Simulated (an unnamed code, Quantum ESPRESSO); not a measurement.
# Charging Ru(0001), 4 layers, one monolayer of N on fcc sites, part 3 of 6

Wanted: the capacitance of Ru(0001), 4 layers, one monolayer of N on fcc sites by the effective screening medium.

Quantum ESPRESSO 7.5; plane-wave DFT, PBE, GBRV ultrasoft pseudopotentials; geometry by the unnamed code with PAW datasets.

So far. Step 3 (Self-consistent run: charge -0.0189 e): Inside the slab this potential holds the local part of the pseudopotentials, which can be repulsive at the nuclei; only its value in the vacuum has a meaning of its own. Step 3 (Self-consistent run: charge -0.0189 e): Gauss's law asks for a slope of 180.95 q/A = -0.542 eV/Å in the gap; the run gives -0.543.

**4. Self-consistent run: charge -0.0095 e**

The charge is stepped; where the run before has converged, its density is the start.

q1.in reads:

```
&control
  prefix = 'q1'
  outdir = './out'
  pseudo_dir = './pseudo'
  calculation = 'scf'
  tprnfor = .true.
/
&system
  ibrav = 0
  nat = 5
  ntyp = 2
  ecutwfc = 40
  ecutrho = 200
  occupations = 'smearing'
  smearing = 'mv'
  degauss = 0.02
  assume_isolated = 'esm'
  esm_bc = 'bc3'
  tot_charge = -0.0095
/
&electrons
  conv_thr = 1e-08
  mixing_beta = 0.4
  electron_maxstep = 120
  mixing_mode = 'local-TF'
  startingpot = 'file'
/
ATOMIC_SPECIES
  Ru  101.0700  ru_pbe_v1.2.uspp.F.UPF
  N   14.0070  n_pbe_v1.2.uspp.F.UPF
CELL_PARAMETERS angstrom
  2.69999999998962 0.00000000000000 0.00000000000000
  1.34999999999481 2.33826859020899 0.00000000000000
  0.00000000000000 0.00000000000000 24.41520000000000
ATOMIC_POSITIONS crystal
  Ru  0.666666666667 0.666666666667 -0.027542969246
  Ru  -0.000000000000 -0.000000000000 0.060041814054
  Ru  0.666666666667 0.666666666667 0.146189998615
  Ru  -0.000000000000 -0.000000000000 0.244301787533
  N   0.333333333333 0.333333333333 0.293377367490
K_POINTS automatic
  12 12 1 0 0 0
```

Started as:

```console
> cp -r out/q0.save out/q1.save
> OMP_NUM_THREADS=1 mpirun -n 4 pw.x -nk 4 -in q1.in > q1.out
```

Output:

```text
[banner, memory and clock lines left out]
Program PWSCF v.7.5 starts
[...]
Message from routine setup:
[...]
number of electrons       =        69.01
     number of Kohn-Sham states=           41
     kinetic-energy cutoff     =      40.0000  Ry
     charge density cutoff     =     200.0000  Ry
[...]
number of k points=    19  Marzari-Vanderbilt smearing, width (Ry)=  0.0200
[...]
Dense  grid:    49851 G-vectors     FFT dimensions: (  24,  24, 216)
[...]
The initial density is read from file :
[...]
negative rho (up, down):  3.182E-01 0.000E+00
     Starting wfcs are   56 randomized atomic wfcs
[...]
negative rho (up, down):  3.188E-01 0.000E+00
[...]
estimated scf accuracy    <       2.56368978 Ry
[...]
negative rho (up, down):  3.184E-01 0.000E+00
[...]
estimated scf accuracy    <       0.10870791 Ry
[...]
negative rho (up, down):  3.183E-01 0.000E+00
[...]
estimated scf accuracy    <       0.00669642 Ry
[...]
negative rho (up, down):  3.183E-01 0.000E+00
[...]
estimated scf accuracy    <       0.00301565 Ry
[...]
negative rho (up, down):  3.181E-01 0.000E+00
[...]
estimated scf accuracy    <       0.00162942 Ry
[...]
negative rho (up, down):  3.181E-01 0.000E+00
[...]
estimated scf accuracy    <       0.00699638 Ry
[...]
negative rho (up, down):  3.181E-01 0.000E+00
[...]
estimated scf accuracy    <       0.00373622 Ry
[...]
negative rho (up, down):  3.181E-01 0.000E+00
[...]
estimated scf accuracy    <       0.00273403 Ry
[...]
negative rho (up, down):  3.182E-01 0.000E+00
[...]
estimated scf accuracy    <       0.00248584 Ry
[...]
negative rho (up, down):  3.181E-01 0.000E+00
[...]
estimated scf accuracy    <       0.00049055 Ry
[...]
negative rho (up, down):  3.181E-01 0.000E+00
[...]
estimated scf accuracy    <       0.00045312 Ry
[...]
negative rho (up, down):  3.181E-01 0.000E+00
[...]
estimated scf accuracy    <       0.00003384 Ry
[...]
negative rho (up, down):  3.181E-01 0.000E+00
[...]
estimated scf accuracy    <       0.00001975 Ry
[...]
negative rho (up, down):  3.181E-01 0.000E+00
[...]
estimated scf accuracy    <       0.00005061 Ry
[...]
negative rho (up, down):  3.181E-01 0.000E+00
[...]
estimated scf accuracy    <       0.00001901 Ry
[...]
negative rho (up, down):  3.182E-01 0.000E+00
[...]
estimated scf accuracy    <       0.00006540 Ry
[...]
negative rho (up, down):  3.182E-01 0.000E+00
[...]
estimated scf accuracy    <       0.00000835 Ry
[...]
negative rho (up, down):  3.182E-01 0.000E+00
[...]
estimated scf accuracy    <       0.00000472 Ry
[...]
negative rho (up, down):  3.182E-01 0.000E+00
[...]
estimated scf accuracy    <       0.00000640 Ry
[...]
negative rho (up, down):  3.182E-01 0.000E+00
[...]
estimated scf accuracy    <       0.00000429 Ry
[...]
negative rho (up, down):  3.182E-01 0.000E+00
[...]
estimated scf accuracy    <       0.00000086 Ry
[...]
negative rho (up, down):  3.182E-01 0.000E+00
[...]
estimated scf accuracy    <       0.00000079 Ry
[...]
negative rho (up, down):  3.182E-01 0.000E+00
[...]
estimated scf accuracy    <       0.00000009 Ry
[...]
negative rho (up, down):  3.182E-01 0.000E+00
[...]
estimated scf accuracy    <       0.00000001 Ry
[...]
negative rho (up, down):  3.182E-01 0.000E+00
[...]
the Fermi energy is    -5.9722 ev
!    total energy              =    -796.98768597 Ry
     estimated scf accuracy    <          2.9E-09 Ry
     smearing contrib. (-TS)   =       0.00121615 Ry
     internal energy E=F+TS    =    -796.98890212 Ry
[...]
one-electron contribution =  -77840.33976521 Ry
     hartree contribution      =   38898.38346606 Ry
     xc contribution           =    -108.87202227 Ry
     ewald contribution        =   38253.83941930 Ry
     convergence has been achieved in  25 iterations
     negative rho (up, down):  3.182E-01 0.000E+00
[...]
Total force =     0.038262     Total SCF correction =     0.000291
[...]
```

Numbers from this step:

| Item | Value |
| --- | --- |
| Fermi energy | -5.972 eV |
| vacuum line at the lower end of the cell, over the Fermi level | 5.100 eV |
| slope of the potential above | -0.2730 eV/Å |
| vacuum line at the upper end of the cell, over the Fermi level | 5.972 eV |

The electrode's potential over the Fermi level goes from 4.839 to 5.972 eV, the far face's from 5.095 to 5.100 eV.

**5. Ground state**

q2.in is the input of step 4 with these lines changed:

```diff
@@ -1,3 +1,3 @@
 &control
-  prefix = 'q1'
+  prefix = 'q2'
   outdir = './out'
@@ -18,3 +18,3 @@
   esm_bc = 'bc3'
-  tot_charge = -0.0095
+  tot_charge = 0.0
 /
```

Started as:

```console
> cp -r out/q1.save out/q2.save
> OMP_NUM_THREADS=1 mpirun -n 4 pw.x -nk 4 -in q2.in > q2.out
```

Output:

```text
[banner, memory and clock lines left out]
Program PWSCF v.7.5 starts
[...]
Message from routine setup:
[...]
number of electrons       =        69.00
     number of Kohn-Sham states=           42
     kinetic-energy cutoff     =      40.0000  Ry
     charge density cutoff     =     200.0000  Ry
[...]
number of k points=    19  Marzari-Vanderbilt smearing, width (Ry)=  0.0200
[...]
Dense  grid:    49851 G-vectors     FFT dimensions: (  24,  24, 216)
[...]
The initial density is read from file :
[...]
negative rho (up, down):  3.182E-01 0.000E+00
     Starting wfcs are   56 randomized atomic wfcs
[...]
negative rho (up, down):  3.187E-01 0.000E+00
[...]
estimated scf accuracy    <       2.58659140 Ry
[...]
negative rho (up, down):  3.185E-01 0.000E+00
[...]
estimated scf accuracy    <       0.12141804 Ry
[...]
negative rho (up, down):  3.184E-01 0.000E+00
[...]
estimated scf accuracy    <       0.01029104 Ry
[...]
negative rho (up, down):  3.183E-01 0.000E+00
[...]
estimated scf accuracy    <       0.00151618 Ry
[...]
negative rho (up, down):  3.181E-01 0.000E+00
[...]
estimated scf accuracy    <       0.00176824 Ry
[...]
negative rho (up, down):  3.181E-01 0.000E+00
[...]
estimated scf accuracy    <       0.00277477 Ry
[...]
negative rho (up, down):  3.181E-01 0.000E+00
[...]
estimated scf accuracy    <       0.00298286 Ry
[...]
negative rho (up, down):  3.181E-01 0.000E+00
[...]
estimated scf accuracy    <       0.00056701 Ry
[...]
negative rho (up, down):  3.181E-01 0.000E+00
[...]
estimated scf accuracy    <       0.00013840 Ry
[...]
negative rho (up, down):  3.181E-01 0.000E+00
[...]
estimated scf accuracy    <       0.00018342 Ry
[...]
negative rho (up, down):  3.180E-01 0.000E+00
[...]
estimated scf accuracy    <       0.00009579 Ry
[...]
negative rho (up, down):  3.180E-01 0.000E+00
[...]
estimated scf accuracy    <       0.00021969 Ry
[...]
negative rho (up, down):  3.181E-01 0.000E+00
[...]
estimated scf accuracy    <       0.00012248 Ry
[...]
negative rho (up, down):  3.181E-01 0.000E+00
[...]
estimated scf accuracy    <       0.00006314 Ry
[...]
negative rho (up, down):  3.182E-01 0.000E+00
[...]
estimated scf accuracy    <       0.00001175 Ry
[...]
negative rho (up, down):  3.181E-01 0.000E+00
[...]
estimated scf accuracy    <       0.00001076 Ry
[...]
negative rho (up, down):  3.182E-01 0.000E+00
[...]
estimated scf accuracy    <       0.00001135 Ry
[...]
negative rho (up, down):  3.182E-01 0.000E+00
[...]
estimated scf accuracy    <       0.00001929 Ry
[...]
negative rho (up, down):  3.182E-01 0.000E+00
[...]
estimated scf accuracy    <       0.00000028 Ry
[...]
negative rho (up, down):  3.182E-01 0.000E+00
[...]
estimated scf accuracy    <       0.00000013 Ry
[...]
negative rho (up, down):  3.182E-01 0.000E+00
[...]
estimated scf accuracy    <       0.00000013 Ry
[...]
negative rho (up, down):  3.182E-01 0.000E+00
[...]
estimated scf accuracy    <       0.00000001 Ry
[...]
negative rho (up, down):  3.182E-01 0.000E+00
[...]
estimated scf accuracy    <       0.00000007 Ry
[...]
negative rho (up, down):  3.182E-01 0.000E+00
[...]
estimated scf accuracy    <       0.00000002 Ry
[...]
negative rho (up, down):  3.182E-01 0.000E+00
[...]
the Fermi energy is    -7.1245 ev
!    total energy              =    -796.98309658 Ry
     estimated scf accuracy    <          1.8E-09 Ry
     smearing contrib. (-TS)   =       0.00126411 Ry
     internal energy E=F+TS    =    -796.98436069 Ry
[...]
one-electron contribution =  -77834.48642307 Ry
     hartree contribution      =   38892.52767914 Ry
     xc contribution           =    -108.86503606 Ry
     ewald contribution        =   38253.83941930 Ry
     convergence has been achieved in  25 iterations
     negative rho (up, down):  3.182E-01 0.000E+00
[...]
Total force =     0.038115     Total SCF correction =     0.000409
[...]
```

Read from the output:

- Fermi energy: -7.125 eV
- vacuum line at the lower end of the cell, over the Fermi level: 5.097 eV
- slope of the potential above: -9.00e-6 eV/Å
- vacuum line at the upper end of the cell, over the Fermi level: 7.125 eV

The run needed 25 iterations to bring the estimated error under 1e-08 Ry.

The electrode's potential over the Fermi level goes from 5.972 to 7.125 eV, the far face's from 5.100 to 5.097 eV.

**6. Ground state: charge 0.0095 e**

q3.in is the input of step 5 with these lines changed:

```diff
@@ -1,3 +1,3 @@
 &control
-  prefix = 'q2'
+  prefix = 'q3'
   outdir = './out'
@@ -18,3 +18,3 @@
   esm_bc = 'bc3'
-  tot_charge = 0.0
+  tot_charge = 0.0095
 /
```

Started as:

```console
> cp -r out/q2.save out/q3.save
> OMP_NUM_THREADS=1 mpirun -n 4 pw.x -nk 4 -in q3.in > q3.out
```

Output:

```text
[banner, memory and clock lines left out]
Program PWSCF v.7.5 starts
[...]
Message from routine setup:
[...]
number of electrons       =        68.99
     number of Kohn-Sham states=           41
     kinetic-energy cutoff     =      40.0000  Ry
     charge density cutoff     =     200.0000  Ry
[...]
number of k points=    19  Marzari-Vanderbilt smearing, width (Ry)=  0.0200
[...]
Dense  grid:    49851 G-vectors     FFT dimensions: (  24,  24, 216)
[...]
The initial density is read from file :
[...]
negative rho (up, down):  3.182E-01 0.000E+00
     Starting wfcs are   56 randomized atomic wfcs
[...]
negative rho (up, down):  3.188E-01 0.000E+00
[...]
estimated scf accuracy    <       2.59289962 Ry
[...]
negative rho (up, down):  3.185E-01 0.000E+00
[...]
estimated scf accuracy    <       0.11350353 Ry
[...]
negative rho (up, down):  3.184E-01 0.000E+00
[...]
estimated scf accuracy    <       0.00983909 Ry
[...]
negative rho (up, down):  3.183E-01 0.000E+00
[...]
estimated scf accuracy    <       0.00164767 Ry
[...]
negative rho (up, down):  3.181E-01 0.000E+00
[...]
estimated scf accuracy    <       0.00147083 Ry
[...]
negative rho (up, down):  3.181E-01 0.000E+00
[...]
estimated scf accuracy    <       0.00416991 Ry
[...]
negative rho (up, down):  3.181E-01 0.000E+00
[...]
estimated scf accuracy    <       0.00289142 Ry
[...]
negative rho (up, down):  3.181E-01 0.000E+00
[...]
estimated scf accuracy    <       0.00183610 Ry
[...]
negative rho (up, down):  3.182E-01 0.000E+00
[...]
estimated scf accuracy    <       0.00188634 Ry
[...]
negative rho (up, down):  3.182E-01 0.000E+00
[...]
estimated scf accuracy    <       0.00037864 Ry
[...]
negative rho (up, down):  3.181E-01 0.000E+00
[...]
estimated scf accuracy    <       0.00085685 Ry
[...]
negative rho (up, down):  3.181E-01 0.000E+00
[...]
estimated scf accuracy    <       0.00016280 Ry
[...]
negative rho (up, down):  3.181E-01 0.000E+00
[...]
estimated scf accuracy    <       0.00003989 Ry
[...]
negative rho (up, down):  3.181E-01 0.000E+00
[...]
estimated scf accuracy    <       0.00017072 Ry
[...]
negative rho (up, down):  3.182E-01 0.000E+00
[...]
estimated scf accuracy    <       0.00000617 Ry
[...]
negative rho (up, down):  3.181E-01 0.000E+00
[...]
estimated scf accuracy    <       0.00000970 Ry
[...]
negative rho (up, down):  3.182E-01 0.000E+00
[...]
estimated scf accuracy    <       0.00000505 Ry
[...]
negative rho (up, down):  3.182E-01 0.000E+00
[...]
estimated scf accuracy    <       0.00000279 Ry
[...]
negative rho (up, down):  3.182E-01 0.000E+00
[...]
estimated scf accuracy    <       0.00001899 Ry
[...]
negative rho (up, down):  3.182E-01 0.000E+00
[...]
estimated scf accuracy    <       0.00000186 Ry
[...]
negative rho (up, down):  3.182E-01 0.000E+00
[...]
estimated scf accuracy    <       0.00000545 Ry
[...]
negative rho (up, down):  3.182E-01 0.000E+00
[...]
estimated scf accuracy    <       0.00000021 Ry
[...]
negative rho (up, down):  3.182E-01 0.000E+00
[...]
estimated scf accuracy    <       0.00000010 Ry
[...]
negative rho (up, down):  3.182E-01 0.000E+00
[...]
estimated scf accuracy    <       0.00000008 Ry
[...]
negative rho (up, down):  3.182E-01 0.000E+00
[...]
estimated scf accuracy    <       0.00000010 Ry
[...]
negative rho (up, down):  3.182E-01 0.000E+00
[...]
estimated scf accuracy    <       0.00000009 Ry
[...]
negative rho (up, down):  3.182E-01 0.000E+00
[...]
estimated scf accuracy    <       0.00000004 Ry
[...]
negative rho (up, down):  3.182E-01 0.000E+00
[...]
estimated scf accuracy    <       0.00000002 Ry
[...]
negative rho (up, down):  3.182E-01 0.000E+00
[...]
estimated scf accuracy    <       0.00000002 Ry
[...]
negative rho (up, down):  3.182E-01 0.000E+00
[...]
estimated scf accuracy    <       0.00000001 Ry
[...]
negative rho (up, down):  3.182E-01 0.000E+00
[...]
the Fermi energy is    -8.2831 ev
!    total energy              =    -796.97770750 Ry
     estimated scf accuracy    <          1.5E-09 Ry
     smearing contrib. (-TS)   =       0.00131520 Ry
     internal energy E=F+TS    =    -796.97902270 Ry
[...]
one-electron contribution =  -77828.62306568 Ry
     hartree contribution      =   38886.66256838 Ry
     xc contribution           =    -108.85794470 Ry
     ewald contribution        =   38253.83941930 Ry
     convergence has been achieved in  31 iterations
     negative rho (up, down):  3.182E-01 0.000E+00
[...]
Total force =     0.038128     Total SCF correction =     0.000258
[...]
```

Read from the output:

- Fermi energy: -8.283 eV
- vacuum line at the lower end of the cell, over the Fermi level: 5.102 eV
- slope of the potential above: 0.2730 eV/Å
- vacuum line at the upper end of the cell, over the Fermi level: 8.284 eV

The electrode's potential over the Fermi level goes from 7.125 to 8.284 eV, the far face's from 5.097 to 5.102 eV.

**7. SCF with pw.x: charge 0.0189 e**

q4.in is the input of step 6 with these lines changed:

```diff
@@ -1,3 +1,3 @@
 &control
-  prefix = 'q3'
+  prefix = 'q4'
   outdir = './out'
@@ -18,3 +18,3 @@
   esm_bc = 'bc3'
-  tot_charge = 0.0095
+  tot_charge = 0.0189
 /
```

Started as:

```console
> cp -r out/q3.save out/q4.save
> OMP_NUM_THREADS=1 mpirun -n 4 pw.x -nk 4 -in q4.in > q4.out
```

Output:

```text
[banner, memory and clock lines left out]
Program PWSCF v.7.5 starts
[...]
Message from routine setup:
[...]
number of electrons       =        68.98
     number of Kohn-Sham states=           41
     kinetic-energy cutoff     =      40.0000  Ry
     charge density cutoff     =     200.0000  Ry
[...]
number of k points=    19  Marzari-Vanderbilt smearing, width (Ry)=  0.0200
[...]
Dense  grid:    49851 G-vectors     FFT dimensions: (  24,  24, 216)
[...]
The initial density is read from file :
[...]
negative rho (up, down):  3.182E-01 0.000E+00
     Starting wfcs are   56 randomized atomic wfcs
[...]
negative rho (up, down):  3.187E-01 0.000E+00
[...]
estimated scf accuracy    <       2.50367106 Ry
[...]
negative rho (up, down):  3.184E-01 0.000E+00
[...]
estimated scf accuracy    <       0.12130298 Ry
[...]
negative rho (up, down):  3.183E-01 0.000E+00
[...]
estimated scf accuracy    <       0.00961504 Ry
[...]
negative rho (up, down):  3.183E-01 0.000E+00
[...]
estimated scf accuracy    <       0.00156920 Ry
[...]
negative rho (up, down):  3.181E-01 0.000E+00
[...]
estimated scf accuracy    <       0.00136337 Ry
[...]
negative rho (up, down):  3.181E-01 0.000E+00
[...]
estimated scf accuracy    <       0.00401885 Ry
[...]
negative rho (up, down):  3.181E-01 0.000E+00
[...]
estimated scf accuracy    <       0.00301327 Ry
[...]
negative rho (up, down):  3.181E-01 0.000E+00
[...]
estimated scf accuracy    <       0.00141643 Ry
[...]
negative rho (up, down):  3.182E-01 0.000E+00
[...]
estimated scf accuracy    <       0.00151969 Ry
[...]
negative rho (up, down):  3.182E-01 0.000E+00
[...]
estimated scf accuracy    <       0.00023701 Ry
[...]
negative rho (up, down):  3.181E-01 0.000E+00
[...]
estimated scf accuracy    <       0.00071849 Ry
[...]
negative rho (up, down):  3.181E-01 0.000E+00
[...]
estimated scf accuracy    <       0.00026631 Ry
[...]
negative rho (up, down):  3.180E-01 0.000E+00
[...]
estimated scf accuracy    <       0.00008836 Ry
[...]
negative rho (up, down):  3.180E-01 0.000E+00
[...]
estimated scf accuracy    <       0.00004610 Ry
[...]
negative rho (up, down):  3.181E-01 0.000E+00
[...]
estimated scf accuracy    <       0.00000998 Ry
[...]
negative rho (up, down):  3.181E-01 0.000E+00
[...]
estimated scf accuracy    <       0.00000371 Ry
[...]
negative rho (up, down):  3.182E-01 0.000E+00
[...]
estimated scf accuracy    <       0.00000205 Ry
[...]
negative rho (up, down):  3.182E-01 0.000E+00
[...]
estimated scf accuracy    <       0.00000295 Ry
[...]
negative rho (up, down):  3.182E-01 0.000E+00
[...]
estimated scf accuracy    <       0.00000134 Ry
[...]
negative rho (up, down):  3.182E-01 0.000E+00
[...]
estimated scf accuracy    <       0.00000151 Ry
[...]
negative rho (up, down):  3.182E-01 0.000E+00
[...]
estimated scf accuracy    <       0.00000012 Ry
[...]
negative rho (up, down):  3.182E-01 0.000E+00
[...]
estimated scf accuracy    <       0.00000010 Ry
[...]
negative rho (up, down):  3.182E-01 0.000E+00
[...]
estimated scf accuracy    <       0.00000011 Ry
[...]
negative rho (up, down):  3.182E-01 0.000E+00
[...]
estimated scf accuracy    <       0.00000006 Ry
[...]
negative rho (up, down):  3.182E-01 0.000E+00
[...]
estimated scf accuracy    <       0.00000007 Ry
[...]
negative rho (up, down):  3.182E-01 0.000E+00
[...]
estimated scf accuracy    <       0.00000015 Ry
[...]
negative rho (up, down):  3.182E-01 0.000E+00
[...]
estimated scf accuracy    <       0.00000011 Ry
[...]
negative rho (up, down):  3.182E-01 0.000E+00
[...]
estimated scf accuracy    <       0.00000005 Ry
[...]
negative rho (up, down):  3.182E-01 0.000E+00
[...]
estimated scf accuracy    <       0.00000007 Ry
[...]
negative rho (up, down):  3.182E-01 0.000E+00
[...]
estimated scf accuracy    <       0.00000001 Ry
[...]
negative rho (up, down):  3.182E-01 0.000E+00
[...]
the Fermi energy is    -9.4353 ev
!    total energy              =    -796.97158071 Ry
     estimated scf accuracy    <          2.0E-09 Ry
     smearing contrib. (-TS)   =       0.00136735 Ry
     internal energy E=F+TS    =    -796.97294806 Ry
[...]
one-electron contribution =  -77822.77378798 Ry
     hartree contribution      =   38880.81226799 Ry
     xc contribution           =    -108.85084737 Ry
     ewald contribution        =   38253.83941930 Ry
     convergence has been achieved in  31 iterations
     negative rho (up, down):  3.182E-01 0.000E+00
[...]
Total force =     0.038266     Total SCF correction =     0.000296
[...]
```

Numbers from this step:

```
Fermi energy                                                   : -9.435 eV
slope of the potential above                                   : 0.5431 eV/Å
vacuum line at the upper end of the cell, over the Fermi level : 9.436 eV
```

The electrode's potential over the Fermi level goes from 8.284 to 9.436 eV, the far face's from 5.102 to 5.102 eV.

(Continued in part 4 of 6.)

[Logs are printed without paths, hosts, clocks, repeated set-up lines and the standing remarks that a program may print on its own settings, such as how far it seeks lower states.]

[Hosts, paths, dates, database ids (printed as entryN), source tags and the programs' standing remarks are cut or masked in the printed files.]

[Maps of the electrostatic potential energy from the unnamed code leave out the sawtooth potential of an applied field or a dipole correction, so their vacuum need not be flat; planar profiles and work functions include it.]
